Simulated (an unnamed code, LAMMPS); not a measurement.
# A ladder of settings on ionic liquid EMIM+ FSI- with water at 400 K (93 atoms), part 2 of 2

Aim: see how far forces, energy, pressure and gap of ionic liquid EMIM+ FSI- with water at 400 K (93 atoms) move when the settings change, and what each change costs. A setting counts as converged where the r.m.s. difference of forces stays under 1 % of the r.m.s. force.

unnamed code; Kohn-Sham DFT, PBE+D4, PAW (set soft_2), plane waves.

The cell: 18 C, 9 N, 39 H, 6 S, 15 O and 6 F. The network of contacts between molecules at the start is that of the classical potential that made the cell. The density was typed from a rule of thumb and may lie off the real one at this temperature. Sampling is at Γ alone, for a cell whose shortest periodic width is 10 Å.

So far. Step 9 (R2SCAN+rVV10 (500 eV)): Forces differ from the reference by 249 meV/Å r.m.s., 20 % of their size; the pressure by -2.4 GPa and the gap by +0.51 eV. It took 1.8 min and 10 cycles; the reference's time can't be set against it, since the two runs asked for unlike analyses. Step 10 (Another setting: crystal.symmetry.detect = false and …): Forces differ from the reference by 96 meV/Å r.m.s., 7.7 % of their size.

## 12. The reference in detail

With the settings judged, the reference run is read for its physics.

Length of the force by element:

```tsv
element	coordination	atoms	mean length of the force (eV/Å)	spread	least	most
C	all	18	2.45	1.23	0.394	6.39
F	all	6	1.86	1.33	0.469	4.24
H	all	39	1.18	0.578	0.279	2.19
N	all	9	2.43	0.812	1.30	3.96
O	all	15	1.36	0.853	0.315	2.80
S	all	6	3.68	1.51	1.85	5.98
```

Löwdin charges by element (they lack the spilled electrons, 0.061 e an atom on average):

```tsv
element	coordination	atoms	mean charge (e)	spread	least	most
C	all	18	-0.167	0.182	-0.477	0.116
F	all	6	-0.404	0.0114	-0.419	-0.383
H	all	39	0.248	0.0596	0.175	0.389
N	all	9	-0.238	0.426	-0.849	0.0822
O	all	15	-0.729	0.0177	-0.768	-0.698
S	all	6	2.41	0.0425	2.35	2.49
```

States in the cell by windows of 1 eV, zero at the Fermi level; the larger projections on atomic orbitals stand beside the total:

```tsv
from (eV)	to (eV)	total	O p	C p	H s	N p	F p
-14	-13	5.2	0.1	0.3	0.2	1.4	0.5
-13	-12	9.5	0.0	2.4	1.7	2.5	0.0
-12	-11	12.2	0.5	2.4	1.2	1.0	2.9
-11	-10	9.8	0.6	1.6	0.9	1.1	2.5
-10	-9	14.8	3.0	3.1	1.6	2.2	1.1
-9	-8	29.9	6.2	7.1	3.5	3.9	4.1
-8	-7	32.1	4.4	10.2	4.9	3.4	5.9
-7	-6	25.9	6.0	5.2	2.4	1.9	8.6
-6	-5	30.8	9.1	9.4	4.9	2.3	2.8
-5	-4	24.3	12.0	3.6	2.1	2.9	2.1
-4	-3	29.6	18.2	3.1	0.9	4.5	1.6
-3	-2	17.7	10.4	4.2	0.1	2.5	0.2
-2	-1	2.0	2.0	0.0	0.0	0.0	0.0
-1	1	0.0	0.0	0.0	0.0	0.0	0.0
1	2	4.0	0.0	2.1	0.2	1.3	0.0
2	3	8.1	0.3	3.9	0.7	1.2	0.1
3	4	16.2	2.2	2.2	1.7	0.9	0.7
4	5	19.2	1.2	2.0	4.2	0.5	0.3
```

The curve was stored every 0.10 eV, coarse against its broadening of 0.08 eV, so these counts are rough.

Between -26 and -14 eV lie 68 more states.

Not all projections were asked for or kept, so they needn't add up to the total.

The levels nearest the highest filled one (over half full), pooled over k-points and spins:

```tsv
level less the highest filled one (eV)	occupation
-0.806	2
-0.755	2
-0.675	2
-0.648	2
-0.390	2
0	2
3.46	0
3.53	0
4.00	0
4.33	0
4.56	0
4.61	0
```

ELF in the bc plane at fractional x = 0.546, with atoms of C and H and F and S and O within 0.2 Å of it. It is the smooth field of the valence electrons, not physical close to the nuclei.

Ten even steps from '_' (0.00 × 1e-1) to '@' (9.96 × 1e-1), each cell a mean:
```
..____..==**++--..__________________________....::..____..
**==..____....______________________________________..==**
####==..____________________________________________--####
**##++::______............__________________......__--##**
##**--..____::##%%**==--======::..__________......__..++##
::..________**@@@@@@##++##%%%%##==____________....____::--
..__________**@@@@@@%%==##@@@@%%++..__________________....
--::..______--%%@@%%**++**####**--________..--==------====
++--..________--====++####++--::________::++##%%##****====
====::__________..::++****==..__________==##%%##++##**..__
==--..______________......______________--##%%##**##**::::
==::____________________....______________==##%%##++--==**
**==::____________..--++++++--______--::____..--::__::++##
%%##==____________::++######==..__++@@@@**::________==##%%
##**--______________--++##**==__..%%@@@@@@##==::____--**##
--::__________________..----::__::%%@@@@##****++..____::==
______________........__________..++##**::::**++..________
__________..::--======::__________::++**++++==::__________
________..--++**####++::__________..==####++::..::======..
______::--==++==++**==..__________..==****++====**%%##++::
____--++******====++::......________::++++**++--==##**==..
__..++##%%####**==--....::::__________::--++**----++==::__
__..++%%%%%%##**--..__..::..____________::++**######++..__
____::**%%%%%%++::______________________..--++**##**--____
```
Columns run along b (10.3 Å), rows up along c (10.3 Å). Atoms in or near the plane, at fractional coordinates: C at (0.82, 0.12), C at (0.71, 0.30), H at (0.64, 0.38), H at (0.29, 0.73), F at (0.99, 0.85), S at (0.96, 0.58), O at (0.82, 0.58).

Electrostatic potential energy in the bc plane at fractional x = 0.546, with atoms of C and H and F and S and O within 0.2 Å of it. With pseudopotentials it is smooth inside the atoms' cores, unlike the true potential.

Ten even steps from '_' (-41 eV) to '@' (7 eV), each cell a mean:
```
@@@@@@@@@@@@@@@@@@@@@@@@@@@@@@@@@@@@@@@@@@@@@@@@@@@@@@@@@@
%%@@@@@@@@@@@@@@@@@@@@@@@@@@@@@@@@@@@@@@@@@@@@@@@@@@@@@@%%
::**@@@@@@@@@@@@@@@@@@@@@@@@@@@@@@@@@@@@@@@@@@@@@@@@@@**..
__==@@@@@@@@@@@@@@@@@@@@@@@@@@@@@@@@@@@@@@@@@@@@@@@@%%--__
::##@@@@@@@@@@@@@@@@@@%%%%@@@@@@@@@@@@@@@@@@@@@@@@@@%%**::
%%%%@@@@@@@@@@%%++****--++##%%@@@@@@@@@@@@@@@@@@@@@@%%%%##
%%@@@@@@@@@@@@##::--::____++%%@@@@@@@@@@@@@@@@@@@@@@%%%%%%
##%%@@@@@@@@@@@@%%%%++::==##@@@@@@@@@@@@@@@@@@@@@@%%##****
--##@@@@@@@@@@@@@@@@%%%%%%@@@@@@@@@@@@@@@@@@%%++++**==..__
__++%%@@@@@@@@@@@@@@@@@@@@@@@@@@@@@@@@@@@@@@==____..__....
..++%%@@@@@@@@@@@@@@@@@@@@@@@@@@@@@@@@@@@@@@++..__--..____
++##@@@@@@@@@@@@@@@@@@@@@@@@@@@@@@@@@@@@@@@@@@######**--::
++%%@@@@@@@@@@@@@@@@@@@@@@@@@@@@@@@@@@@@@@@@@@@@@@@@%%**--
==%%@@@@@@@@@@@@@@@@@@@@@@@@@@@@@@@@####@@@@@@@@@@@@@@**--
%%@@@@@@@@@@@@@@@@@@@@@@@@@@@@@@@@%%::::##%%%%@@@@@@@@@@##
@@@@@@@@@@@@@@@@@@@@@@@@@@@@@@@@@@%%++::..::**%%@@@@@@@@@@
@@@@@@@@@@@@@@@@@@@@@@@@@@@@@@@@@@@@##::____--%%@@@@@@@@@@
@@@@@@@@@@@@%%####%%@@@@@@@@@@@@@@@@%%==__..++%%@@@@@@@@@@
@@@@@@@@@@%%++::::==##@@@@@@@@@@@@@@@@%%**++##%%%%@@@@@@@@
@@@@@@@@@@##::____::##%%@@@@@@@@@@@@@@%%##****++++##@@@@@@
@@@@@@@@%%##--..__--##%%@@@@@@@@@@@@@@@@%%##==____--%%@@@@
@@@@@@@@++--==++++##%%@@@@@@@@@@@@@@@@@@@@%%==____--%%@@@@
@@@@@@%%--::++%%%%%%@@@@@@@@@@@@@@@@@@@@@@@@%%++++##%%@@@@
@@@@@@@@##**%%@@@@@@@@@@@@@@@@@@@@@@@@@@@@@@@@@@@@@@@@@@@@
```
Columns run along b (10.3 Å; values clipped at the 3rd and 97th percentile), rows up along c (10.3 Å). Atoms in or near the plane, at fractional coordinates: C at (0.82, 0.12), C at (0.71, 0.30), H at (0.64, 0.38), H at (0.29, 0.73), F at (0.99, 0.85), S at (0.96, 0.58), O at (0.82, 0.58).

Mean Löwdin charges: C -0.17, F -0.40, H +0.25, N -0.24, O -0.73, S +2.41 e (they miss 1.7 % of the electrons, so they add up to more than the cell's charge). The largest share in the top eV of filled states is O p (65 % of the projected weight), and in the lowest eV of empty states C p (59 % of the projected weight).

## 13. Local order

These statistics describe the geometry on which the runs were made.

Density 1.41 g/cm³, 11.78 Å³ an atom.

g(r), total and by pair (bins of 0.2 Å):

```tsv
r (Å)	total	H-H	H-C	H-O	H-N	H-F	H-S
0.90	0.11	0.00	0.00	0.79	0.00	0.00	0.00
1.10	3.28	0.00	17.20	3.54	0.00	0.00	0.00
1.30	0.78	0.00	0.00	0.00	0.00	0.00	0.00
1.50	1.42	0.00	0.00	0.00	0.00	0.00	0.00
1.70	0.66	2.55	0.00	0.75	0.00	0.00	0.00
1.90	0.52	1.86	0.32	0.41	0.97	0.00	0.00
2.10	1.06	0.38	1.61	0.00	6.21	0.89	0.00
2.30	0.83	0.94	0.85	0.28	0.50	0.38	0.00
2.50	1.10	1.56	0.28	1.19	0.00	0.62	0.00
2.70	1.02	1.03	1.62	1.52	0.84	0.50	1.03
2.90	0.83	1.15	1.04	1.25	0.75	0.42	0.87
3.10	0.84	1.18	1.08	0.86	0.53	0.95	0.79
3.30	0.96	0.78	1.69	0.75	1.03	1.34	0.52
3.50	0.78	0.85	0.51	1.22	0.41	0.75	1.07
3.70	0.88	1.33	0.64	0.82	0.18	1.10	1.50
3.90	0.93	0.75	0.90	1.33	1.16	0.97	1.00
4.10	1.03	0.92	1.15	0.89	1.31	0.55	0.79
4.30	0.95	0.98	0.68	1.01	1.34	0.92	1.22
4.50	0.96	0.62	0.83	0.99	0.92	1.38	1.01
4.70	0.99	1.02	0.99	0.88	0.91	1.51	0.67
4.90	1.11	0.96	1.01	1.04	0.78	1.69	1.39
5.10	1.13	0.93	1.17	1.23	1.34	0.79	0.94
```

A closer look about C46, which bears the longest force: 8 atoms, nearest first, numbered in the order of the input, with positions taken from that point.

```tsv
atom	x	y	z	distance (Å)	Löwdin charge (e)	Fx	Fy	Fz (eV/Å)
C46	0.00	0.00	0.00	0.00	0.12	-2.04	3.09	-5.20
H57	0.01	0.29	-1.12	1.16	0.22	0.13	0.00	2.05
N44	-0.83	-0.96	0.37	1.32	0.06	3.46	-0.77	1.76
N41	0.49	0.69	1.02	1.33	0.04	1.02	-1.61	0.46
C43	-0.32	-1.29	1.64	2.11	-0.08	-2.78	-0.70	2.35
C42	0.32	-0.16	2.10	2.13	-0.04	1.20	-0.37	1.65
C45	-1.69	-1.70	-0.46	2.45	-0.35	0.08	-2.75	0.00
C40	1.36	1.87	0.94	2.49	-0.18	-0.32	0.21	0.08
```

## 14. What came out

```json
{
  "free energy per atom": "-294.1726 eV/atom",
  "pressure": "3.319 GPa",
  "r.m.s. force component": "1.237 eV/Å",
  "gap (highest filled to lowest empty level)": "3.458 eV",
  "wall time of the 8 DFT runs": "6.5 min"
}
```

What this shows: Tightening the reference moves its forces by 0.0013 % with the preset high at the same cutoff, within the tolerance. No finished run tests a higher cutoff or a denser k-mesh on its own, so convergence there is open. Of the other numerical variants, support functions medium (0.47 %) stays within 1 % of the reference; cutoff 350 eV (1.5 %) lies over 1 %. Among the changes of functional, dispersion, potentials or spin set against this reference, functional PBE0+D4 moves the forces most, by 416 meV/Å r.m.s. (34 %). At 93 atoms the run with support functions medium takes roughly 14 times the time of plane waves (whose run also made extra analyses, so the like-for-like ratio is larger), in 15 SCF cycles against 10. In energy the support functions at preset levels lie below plane waves at 420 eV. Their grid holds more waves than that cutoff, so part of the difference is likely the reference's own basis error. The gap changes by +2.74 eV with PBE0 (besides, the parameters of the dispersion term change with the functional).

Between filled and empty levels lie 3.46 eV (at Γ alone); a semilocal functional tends to put such gaps too low. In a disordered cell it changes from sample to sample and from frame to frame.

What to keep in mind: The force components of 1.2 eV/Å r.m.s. reflect the temperature of the frame as well as the gap between the generating potential and DFT, above all in bond lengths inside molecules. The pressure of 3.3 GPa is that of one thermal frame, in which the classical model's bond lengths enter as well as the volume, without the kinetic term and with the strain of bonds inside molecules. Charged cells carry a uniform neutralising background, with no correction for images.

Wall times in the study that this comes from, which may hold more runs than are used here (H13C6S2N3O5F2, 93 atoms), on shared hosts:

| program | run | level | charge | k-mesh | cutoff | hardware | runs | wall time |
| --- | --- | --- | --- | --- | --- | --- | --- | --- |
| unnamed code | SCF and DOS | PBE+D4 | 0 | 1×1×1 | 420 eV | 4 threads of Intel Xeon Platinum 8488C (Sapphire Rapids) | 2 | 8 to 12 s each |
| unnamed code | SCF and DOS | PBE+D4, medium-accuracy support functions | 0 | 1×1×1 | 631 eV | 4 threads of Intel Xeon Platinum 8488C (Sapphire Rapids) | 1 | 1.9 min |
| unnamed code | SCF and DOS | PBEsol+D4 | 0 | 1×1×1 | 420 eV | 4 threads of Intel Xeon Platinum 8488C (Sapphire Rapids) | 1 | 9.4 s |
| unnamed code | SCF and DOS | PBE+D4 | 0 | 1×1×1 | 350 eV | 4 threads of Intel Xeon Platinum 8488C (Sapphire Rapids) | 1 | 7.8 s |
| unnamed code | SCF and DOS | PBE0+D4 | 0 | 1×1×1 | 420 eV | 4 threads of Intel Xeon Platinum 8488C (Sapphire Rapids) | 1 | 2 min |
| unnamed code | SCF and DOS | r2SCAN+rVV10 | 0 | 1×1×1 | 500 eV | 4 threads of Intel Xeon Platinum 8488C (Sapphire Rapids) | 1 | 1.8 min |
| unnamed code | SCF and DOS | PBE+D4 | +1 | 1×1×1 | 420 eV | 4 threads of Intel Xeon Platinum 8488C (Sapphire Rapids) | 1 | 14 s |

[Logs are printed without paths, hosts, clocks, repeated set-up lines and the standing remarks that a program may print on its own settings, such as how far it seeks lower states.]

[Hosts, paths, dates, database ids (printed as entryN), source tags and the programs' standing remarks are cut or masked in the printed files.]
